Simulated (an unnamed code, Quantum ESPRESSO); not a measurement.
## ReOs in the Bh ordering: electron–phonon coupling with Quantum ESPRESSO

Wanted: phonons, linewidths and couplings of ReOs in the Bh ordering from a second program. The first relaxation steps of the session are not shown, so no cell shown is the starting entry, unless a step says so.

Calculated with the unnamed code and Quantum ESPRESSO 7.5; DFT PBEsol, scalar-relativistic, plane waves, PAW, in the first sound run; inputs show where later runs differ.

The structure was built from a prototype and need not be the compound's stable phase.

## 1. The cell after earlier relaxation steps

The structure is hexagonal, space group P-6m2 (No. 187). The conventional cell has a = 2.743 Å, b = 2.743 Å, c = 4.355 Å, α = 90.00°, β = 90.00°, γ = 120.00°. Os has 6 Re at 2.69 Å and 6 Os at 2.74 Å nearest. Re has 6 Os at 2.69 Å and 6 Re at 2.74 Å nearest. Farther neighbours are not listed.

Coordinates:

```cif
data_structure
_symmetry_space_group_name_H-M 'P 1'
_symmetry_Int_Tables_number 1
_cell_length_a 2.7433
_cell_length_b 2.7433
_cell_length_c 4.3549
_cell_angle_alpha 90.000
_cell_angle_beta 90.000
_cell_angle_gamma 120.000
_cell_volume 28.38
loop_
_atom_site_label
_atom_site_type_symbol
_atom_site_fract_x
_atom_site_fract_y
_atom_site_fract_z
_atom_site_occupancy
Os1 Os 0.33333 0.66667 0.25000 1
Re2 Re 0.66667 0.33333 0.75000 1
```

## 2. Relaxing tightly for phonons

Phonons are second derivatives about the minimum, so the remaining forces must be small: the thresholds are tightened. Earlier relaxation steps are not shown.

input.yaml

```yaml
crystal:
  lattice:
    - [2.743280355, -2.901e-06, 0.0]
    - [-1.3716376652, 2.3757519277, 0.0]
    - [0.0, 0.0, 4.3548879266]
  atoms:
    - { symbol: Os, position: [0.3333333333, 0.6666666667, 0.25] }
    - { symbol: Re, position: [0.6666666667, 0.3333333333, 0.75] }
kpoints:
  mp_grid: { grid: [12, 12, 8] }
hamiltonian:
  xc: pbesol
scf:
  occupations: { method: methfessel_paxton, width: 0.2 }
output:
  forces: true
  stress: true
  eigenvalues: true
relax:
  adjacent_minimum: "off"
  f_tol: 0.001
  max_steps: 60
  cell: { stress_tol: 0.01 }
```

On the command line:

```sh
$ dft run input.yaml --threads 4 --pin off --max-ram 8192MiB --backend cpu --events-out ev --progress --plain --runs-dir out
```

Numbers of over 12 decimals in the logs are rounded to 6 here.

What it wrote:

```text
[the first part of the log is left out]
  E_xc         = -667.224066
  E_vxc        = -588.764059  (∫ρ·V_xc dr)
  E_paw        = -17410.838797  (= ΣΔE_a)
  E_vpaw       = -357.625432  (= ΣTr[D̂ρ^β])
  E_aug_tail   = -0.000146  (compensation charges beyond the density's cutoff)
  E_ewald      = -4128.270934
  E_core_change = 0.481195  (= ΣΔE_core)
  E_smearing   = -0.000123  (= −TS)
  E_closure    = 0.000000  (closes the sum)
  Σ components = -21988.478870   (vs F -21988.478870, Δ=0.00e0)
--- Forces (eV/Å), atoms counted from 1 ---
  atom   1  Os     0.00000000     0.00000000     0.00000000
  atom   2  Re     0.00000000    -0.00000000     0.00000000
  max |Σ_I F_I| component: 4.63e-17 eV/Å
--- Stress (GPa, compression-positive) ---
       -0.001519       0.000000       0.000000
        0.000000      -0.001519      -0.000000
        0.000000      -0.000000       0.000899
  P = ⅓ Tr σ = -0.0007 GPa (-0.007 kbar)
--- Band table (eV; the first three rows and the last of 95) ---
  k-point 0: bands = ["-61.1214", "-54.8725", "-20.6711", "-20.1809", "-20.1809", "-16.7529", "-16.2582", "-16.2582", "14.6225", "17.8163", "22.5648", "22.5648", "22.9727", "23.8223", "23.8223", "24.2718", "24.2718", "25.5377", "27.8136", "27.8136"]
  k-point 1: bands = ["-61.1213", "-54.8727", "-20.6585", "-20.1806", "-20.1806", "-16.7719", "-16.2586", "-16.2586", "14.8189", "17.8397", "22.4764", "22.4764", "22.8502", "23.6099", "23.6099", "24.6227", "24.6227", "24.9576", "27.8434", "27.8434"]
  k-point 2: bands = ["-61.1212", "-54.8731", "-20.6276", "-20.1800", "-20.1800", "-16.8185", "-16.2596", "-16.2596", "15.3776", "17.8526", "22.3361", "22.3361", "22.5262", "23.2657", "23.2657", "23.7487", "25.3032", "25.3032", "27.8315", "27.8315"]
  k-point 94: bands = ["-61.0581", "-54.7819", "-20.7211", "-20.6856", "-20.4983", "-16.9344", "-16.8945", "-16.6746", "19.7976", "19.8546", "20.6832", "20.6968", "21.9711", "22.6417", "24.4200", "24.5813", "27.2765", "28.0090", "33.7449", "34.5937"]
--- Relaxed structure (3 steps of the walk, 2 accepted, 1 SCFs on fresh bases) ---
  F+E_penalty+E_count = -21988.47887042 eV   max|allowed force component| = 6.476e-17 eV/Å   (the final SCF, on the basis selected at the relaxed cell)
  cell:  # Å, volume = 28.3808 Å³
    - [2.743269, -2.9009652919745587e-6, 0]
    - [-1.371632, 2.375742, 0]
    - [0, 0, 4.354690]
  atoms:
    - { symbol: Os, position: [0.333333, 0.666667, 0.25] }
    - { symbol: Re, position: [0.666667, 0.333333, 0.750000] }
```

The job ended after 4.2 s (4 threads of Arm Neoverse V2, shared host; peak memory 0.39 GiB; 16 s of CPU time).

Little changed from the start: no atom moved by 0.005 Å and no cell edge by 0.1 %.

Numbers from this step:

* pressure: -7.13e-4 GPa
* volume per atom: 14.19 Å³
* metallic on mesh: yes
* gap on the k-mesh: 0 eV

The largest force is now zero by symmetry and the largest stress component 0.0015 GPa.

## 3. Ground state with pw.x

ph.x needs a tightly converged ground state on the same k mesh; the cell is that of the step before.

This step: DFT PBEsol, scalar-relativistic, plane waves, GBRV ultrasoft pseudopotentials (Quantum ESPRESSO 7.5).

pw.in

```
&CONTROL
  calculation = 'scf'
  prefix      = 'x'
  outdir      = './tmp'
  pseudo_dir  = './pseudo'
  tprnfor     = .true.
  tstress     = .true.
/
&SYSTEM
  ibrav       = 0
  nat         = 2
  ntyp        = 2
  ecutwfc     = 45.0
  ecutrho     = 360.0
  occupations = 'smearing'
  smearing    = 'fd'
  degauss     = 0.00734986
  nbnd        = 26
/
&ELECTRONS
  conv_thr    = 1.0d-11
  mixing_beta = 0.5
/
ATOMIC_SPECIES
 Os    190.2300  Os.upf
 Re    186.2070  Re.upf
CELL_PARAMETERS angstrom
     2.743269207   -0.000002901    0.000000000
    -1.371632091    2.375742273    0.000000000
     0.000000000    0.000000000    4.354689842
ATOMIC_POSITIONS crystal
 Os     0.333333333   0.666666667   0.250000000
 Re     0.666666667   0.333333333   0.750000000
K_POINTS automatic
 8 8 6 0 0 0
```

On the command line:

```sh
$ OMP_NUM_THREADS=1 mpirun -n 4 pw.x -nk 4 -in pw.in > pw.x.log
```

What it wrote:

```text
Program PWSCF v.7.5

     This program is part of the open-source Quantum ESPRESSO suite
     for quantum simulation of materials; please cite
         "P. Giannozzi et al., J. Phys.:Condens. Matter 21 395502 (2009);
         "P. Giannozzi et al., J. Phys.:Condens. Matter 29 465901 (2017);
         "P. Giannozzi et al., J. Chem. Phys. 152 154105 (2020);
     in publications or presentations arising from this work. More details at

     Message from routine setup:
     using ibrav=0 with symmetry is DISCOURAGED, use correct ibrav instead

     G-vector sticks info
     --------------------
     sticks:   dense  smooth     PW     G-vecs:    dense   smooth      PW
     Sum         673     337    109                22189     7775    1387

     Using Slab Decomposition

     bravais-lattice index     =            0
     lattice parameter (alat)  =       5.1840  a.u.
     unit-cell volume          =     191.5232 (a.u.)^3
     number of atoms/cell      =            2
     number of atomic types    =            2
     number of electrons       =        31.00
     number of Kohn-Sham states=           26
     kinetic-energy cutoff     =      45.0000  Ry
     charge density cutoff     =     360.0000  Ry
     scf convergence threshold =      1.0E-11
     mixing beta               =       0.5000
     number of iterations used =            8  plain     mixing
     Exchange-correlation= SLA  PW   PSX  PSC
                           (   1   4  10   8   0   0   0)

     celldm(1)=   5.184027  celldm(2)=   0.000000  celldm(3)=   0.000000
     celldm(4)=   0.000000  celldm(5)=   0.000000  celldm(6)=   0.000000

     crystal axes: (cart. coord. in units of alat)
               a(1) = (   1.000000  -0.000001   0.000000 )
               a(2) = (  -0.499999   0.866026   0.000000 )
               a(3) = (   0.000000   0.000000   1.587409 )

     reciprocal axes: (cart. coord. in units 2 pi/alat)
               b(1) = (  1.000001  0.577349 -0.000000 )
               b(2) = (  0.000001  1.154701 -0.000000 )
               b(3) = ( -0.000000 -0.000000  0.629957 )

     PseudoPot. # 1 for Os read from file:
     ./pseudo/Os.upf
     Pseudo is Ultrasoft + core correction, Zval = 16.0
     Using radial grid of  983 points,  8 beta functions with:
                l(1) =   0
                l(2) =   0
                l(3) =   1
                l(4) =   1
                l(5) =   2
                l(6) =   2
                l(7) =   3
                l(8) =   3
     Q(r) pseudized with  8 coefficients,  rinner =    1.150   1.150   1.150
                                                       1.150   1.150   1.150
                                                       1.150

     PseudoPot. # 2 for Re read from file:
     ./pseudo/Re.upf
     Pseudo is Ultrasoft + core correction, Zval = 15.0
     Using radial grid of  981 points,  8 beta functions with:
                l(1) =   0
                l(2) =   0
                l(3) =   1
                l(4) =   1
                l(5) =   2
                l(6) =   2
                l(7) =   3
                l(8) =   3
     Q(r) pseudized with  8 coefficients,  rinner =    1.150   1.150   1.150
                                                       1.150   1.150   1.150
                                                       1.150

     atomic species   valence    mass     pseudopotential
     Os               16.00   190.23000     Os( 1.00)
     Re               15.00   186.20700     Re( 1.00)

      6 Sym. Ops. (no inversion) found ( 3 have fractional translation)

   Cartesian axes

     site n.     atom                  positions (alat units)
         1        Os     tau(   1) = (   0.0000006   0.5773503   0.3968522  )
         2        Re     tau(   2) = (   0.5000003   0.2886746   1.1905566  )

     number of k points=    48  Fermi-Dirac smearing, width (Ry)=  0.0073
                       cart. coord. in units 2pi/alat
        k(    1) = (   0.0000000   0.0000000   0.0000000), wk =   0.0052083
        k(    2) = (   0.0000000   0.0000000   0.1049929), wk =   0.0104167
        k(    3) = (   0.0000000   0.0000000   0.2099858), wk =   0.0104167
        k(    4) = (   0.0000000   0.0000000  -0.3149787), wk =   0.0052083
        k(    5) = (   0.0000002   0.1443376   0.0000000), wk =   0.0312500
        k(    6) = (   0.0000002   0.1443376   0.1049929), wk =   0.0625000
        k(    7) = (   0.0000002   0.1443376   0.2099858), wk =   0.0625000
        k(    8) = (   0.0000002   0.1443376  -0.3149787), wk =   0.0312500
        k(    9) = (   0.0000003   0.2886751   0.0000000), wk =   0.0312500
        k(   10) = (   0.0000003   0.2886751   0.1049929), wk =   0.0625000
        k(   11) = (   0.0000003   0.2886751   0.2099858), wk =   0.0625000
        k(   12) = (   0.0000003   0.2886751  -0.3149787), wk =   0.0312500
        k(   13) = (   0.0000005   0.4330127   0.0000000), wk =   0.0312500
        k(   14) = (   0.0000005   0.4330127   0.1049929), wk =   0.0625000
        k(   15) = (   0.0000005   0.4330127   0.2099858), wk =   0.0625000
        k(   16) = (   0.0000005   0.4330127  -0.3149787), wk =   0.0312500
[...]
k(   41) = (   0.2500005   0.4330124   0.0000000), wk =   0.0312500
        k(   42) = (   0.2500005   0.4330124   0.1049929), wk =   0.0625000
        k(   43) = (   0.2500005   0.4330124   0.2099858), wk =   0.0625000
        k(   44) = (   0.2500005   0.4330124  -0.3149787), wk =   0.0312500
        k(   45) = (   0.2500006   0.5773500   0.0000000), wk =   0.0312500
        k(   46) = (   0.2500006   0.5773500   0.1049929), wk =   0.0625000
        k(   47) = (   0.2500006   0.5773500   0.2099858), wk =   0.0625000
        k(   48) = (   0.2500006   0.5773500  -0.3149787), wk =   0.0312500

     Dense  grid:    22189 G-vectors     FFT dimensions: (  32,  32,  50)

     Smooth grid:     7775 G-vectors     FFT dimensions: (  24,  24,  36)

     Initial potential from superposition of free atoms

     starting charge      29.9999, renormalised to      31.0000

     negative rho (up, down):  2.679E-01 0.000E+00
     Starting wfcs are   26 randomized atomic wfcs

     Self-consistent Calculation

     iteration #  1     ecut=    45.00 Ry     beta= 0.50
     Davidson diagonalization with overlap
     ethr =  1.00E-02,  avg # of iterations =  4.7

     negative rho (up, down):  2.727E-01 0.000E+00

     total energy              =    -388.87712324 Ry
     estimated scf accuracy    <       0.42860413 Ry

     iteration #  2     ecut=    45.00 Ry     beta= 0.50
[...]
negative rho (up, down):  2.700E-01 0.000E+00

     total energy              =    -388.96268120 Ry
     estimated scf accuracy    <          5.7E-11 Ry

     iteration # 12     ecut=    45.00 Ry     beta= 0.50
     Davidson diagonalization with overlap
     ethr =  1.77E-13,  avg # of iterations =  1.3

     negative rho (up, down):  2.700E-01 0.000E+00

     End of self-consistent calculation

          k = 0.0000 0.0000 0.0000 (   977 PWs)   bands (ev):

   -60.8389 -54.6050 -20.3340 -19.8306 -19.8306 -16.4207 -15.9318 -15.9318
    15.0057  18.2075  22.9729  22.9729  23.3629  24.2060  24.2060  24.6650
    24.6650  25.9177  28.1975  28.1975  35.2028  38.8509  41.1773  42.6292
    47.4861  47.5648

          k = 0.0000 0.0000 0.1050 (   989 PWs)   bands (ev):

   -60.8388 -54.6053 -20.3126 -19.8301 -19.8301 -16.4531 -15.9325 -15.9325
    15.3512  18.2416  22.8328  22.8328  23.1503  23.8882  23.8882  24.9598
    25.2182  25.2182  28.2377  28.2377  36.6057  38.2855  41.5416  42.6210
    45.2862  45.2862

          k = 0.0000 0.0000 0.2100 (   984 PWs)   bands (ev):

   -60.8386 -54.6058 -20.2686 -19.8292 -19.8292 -16.5187 -15.9340 -15.9340
    16.2867  18.1553  22.6401  22.6910  22.6910  23.3943  23.4317  23.4317
    26.2038  26.2038  28.1010  28.1010  38.0159  39.5861  40.0000  44.4106
    44.4106  44.5856

          k = 0.0000 0.0000-0.3150 (  1014 PWs)   bands (ev):

   -60.8385 -54.6062 -20.2461 -19.8288 -19.8288 -16.5520 -15.9347 -15.9347
    17.3199  17.5897  22.2621  22.6851  22.6851  22.7943  23.1938  23.1938
    26.9201  26.9201  27.7408  27.7408  38.5487  38.6107  42.9685  43.3885
    44.9350  44.9355

          k = 0.0000 0.1443 0.0000 (  1003 PWs)   bands (ev):

   -60.8308 -54.5935 -20.3078 -19.9397 -19.8569 -16.4163 -16.0790 -15.9651
    15.6370  18.7557  22.1983  23.5172  23.5479  23.6104  24.2301  24.2531
    24.7620  24.8781  28.4768  30.4868  35.1524  40.1635  41.9290  43.6528
    44.3458  45.2685

          k = 0.0000 0.1443 0.1050 (   992 PWs)   bands (ev):

   -60.8307 -54.5937 -20.2901 -19.9402 -19.8563 -16.4433 -16.0776 -15.9660
[...]
44.3868  44.8374

          k = 0.0000 0.1443 0.2100 (   984 PWs)   bands (ev):

[...]
44.5448  45.2622

          k = 0.0000 0.1443-0.3150 (   992 PWs)   bands (ev):

[...]
44.9283  45.4190

          k = 0.0000 0.2887 0.0000 (   992 PWs)   bands (ev):

[...]
44.5862  44.6265

          k = 0.0000 0.2887 0.1050 (   983 PWs)   bands (ev):

[...]
43.5859  45.6010

          k = 0.0000 0.2887 0.2100 (   977 PWs)   bands (ev):

[...]
43.9810  44.4210

          k = 0.0000 0.2887-0.3150 (   978 PWs)   bands (ev):

[...]
45.7937  45.8088

          k = 0.0000 0.4330 0.0000 (   974 PWs)   bands (ev):

[...]
41.8538  45.3602

          k = 0.0000 0.4330 0.1050 (   972 PWs)   bands (ev):

[...]
41.8081  45.4407

          k = 0.0000 0.4330 0.2100 (   972 PWs)   bands (ev):

[...]
42.7653  44.8480

          k = 0.0000 0.4330-0.3150 (   974 PWs)   bands (ev):

[...]
43.8918  44.1932

          k =-0.0000-0.5774 0.0000 (   964 PWs)   bands (ev):

[...]
k =-0.0000-0.5774 0.1050 (   960 PWs)   bands (ev):

[...]
k =-0.0000-0.5774 0.2100 (   972 PWs)   bands (ev):

[...]
k =-0.0000-0.5774-0.3150 (   964 PWs)   bands (ev):

[...]
k = 0.1250 0.2165 0.0000 (   991 PWs)   bands (ev):

[...]
k = 0.1250 0.2165 0.1050 (   984 PWs)   bands (ev):

[...]
k = 0.1250 0.2165 0.2100 (   971 PWs)   bands (ev):

[...]
k = 0.1250 0.2165-0.3150 (   974 PWs)   bands (ev):

[...]
k = 0.1250 0.3608 0.0000 (   977 PWs)   bands (ev):

[...]
k = 0.1250 0.3608-0.3150 (   974 PWs)   bands (ev):

[...]
k = 0.1250 0.5052 0.1050 (   965 PWs)   bands (ev):

[...]
k = 0.1250 0.5052 0.2100 (   974 PWs)   bands (ev):

[...]
k = 0.1250 0.5052-0.3150 (   976 PWs)   bands (ev):

[...]
k = 0.1250-0.5052 0.0000 (   966 PWs)   bands (ev):

[...]
k = 0.1250-0.5052 0.1050 (   965 PWs)   bands (ev):

[...]
k = 0.1250-0.5052 0.2100 (   974 PWs)   bands (ev):

[...]
k = 0.1250-0.5052-0.3150 (   976 PWs)   bands (ev):

[...]
k = 0.1250-0.3608 0.0000 (   977 PWs)   bands (ev):

[...]
k = 0.1250-0.3608 0.1050 (   975 PWs)   bands (ev):

[...]
k = 0.1250-0.3608 0.2100 (   979 PWs)   bands (ev):

[...]
k = 0.1250-0.3608-0.3150 (   974 PWs)   bands (ev):

[...]
k = 0.2500 0.4330 0.0000 (   968 PWs)   bands (ev):

[...]
42.1041  43.7305

          k = 0.2500 0.4330 0.1050 (   973 PWs)   bands (ev):

[...]
41.6014  44.3704

          k = 0.2500 0.4330 0.2100 (   977 PWs)   bands (ev):

[...]
41.9667  44.1792

          k = 0.2500 0.4330-0.3150 (   980 PWs)   bands (ev):

[...]
42.8626  43.0195

          k = 0.2500 0.5774 0.0000 (   964 PWs)   bands (ev):

[...]
41.2179  42.7087

          k = 0.2500 0.5774 0.1050 (   973 PWs)   bands (ev):

[...]
19.5377  20.4603  20.5982  21.2823  22.4645  23.2055  24.7149  27.5097
    27.7029  28.4764  31.6994  32.0061  34.5266  37.9380  38.6116  41.0210
    42.5353  42.7069

          k = 0.2500 0.5774 0.2100 (   979 PWs)   bands (ev):

   -60.7773 -54.5168 -20.4372 -20.2380 -20.1564 -16.6985 -16.4545 -16.3566
    19.5709  20.4247  20.9474  21.0821  22.4253  23.1651  24.7863  25.9791
    27.7761  28.5942  32.5441  32.8920  35.8347  36.8498  37.3142  40.0740
    43.4149  43.9685

          k = 0.2500 0.5774-0.3150 (   986 PWs)   bands (ev):

   -60.7773 -54.5168 -20.4415 -20.2388 -20.1642 -16.6928 -16.4515 -16.3466
    19.8306  19.8579  21.2140  21.4079  22.5294  22.8556  24.9511  25.1612
    27.8491  28.5440  33.0718  33.9336  35.5345  35.7762  38.2924  38.8991
    44.0701  44.2027

     the Fermi energy is    25.5035 ev

!    total energy              =    -388.96268120 Ry
     estimated scf accuracy    <          3.6E-12 Ry
     smearing contrib. (-TS)   =      -0.00264665 Ry
     internal energy E=F+TS    =    -388.96003455 Ry

     The total energy is F=E-TS. E is the sum of the following terms:
     one-electron contribution =     -36.35830542 Ry
     hartree contribution      =      40.33560749 Ry
     xc contribution           =     -89.51501948 Ry
     ewald contribution        =    -303.42231714 Ry

     convergence has been achieved in  12 iterations

     negative rho (up, down):  2.700E-01 0.000E+00

     Forces acting on atoms (cartesian axes, Ry/au):

     atom    1 type  1   force =    -0.00000000   -0.00000000    0.00000000
     atom    2 type  2   force =    -0.00000000   -0.00000000   -0.00000000

     Total force =     0.000000     Total SCF correction =     0.000000

     Computing stress (Cartesian axis) and pressure

     negative rho (up, down):  2.700E-01 0.000E+00
          total   stress  (Ry/bohr**3)                   (kbar)     P=        0.36
   0.00007139  -0.00000000  -0.00000000           10.50       -0.00       -0.00
  -0.00000000   0.00007139  -0.00000000           -0.00       10.50       -0.00
   0.00000000   0.00000000  -0.00013549            0.00        0.00      -19.93

     Writing all to output data dir ./tmp/x.save/ :
     XML data file, charge density, pseudopotentials, collected wavefunctions

   JOB DONE.
```

Hardware: 4 MPI ranks.

Numbers from this step:

```
pressure : 0.03567 GPa
```

With these potentials, mesh and smearing the cell is at 0.036 GPa.

(Continued in part 2 of 4.)

[Logs are printed without paths, hosts, clocks, repeated set-up lines and the standing remarks that a program may print on its own settings, such as how far it seeks lower states.]

[Hosts, paths, dates, database ids (printed as entryN), source tags and the programs' standing remarks are cut or masked in the printed files.]
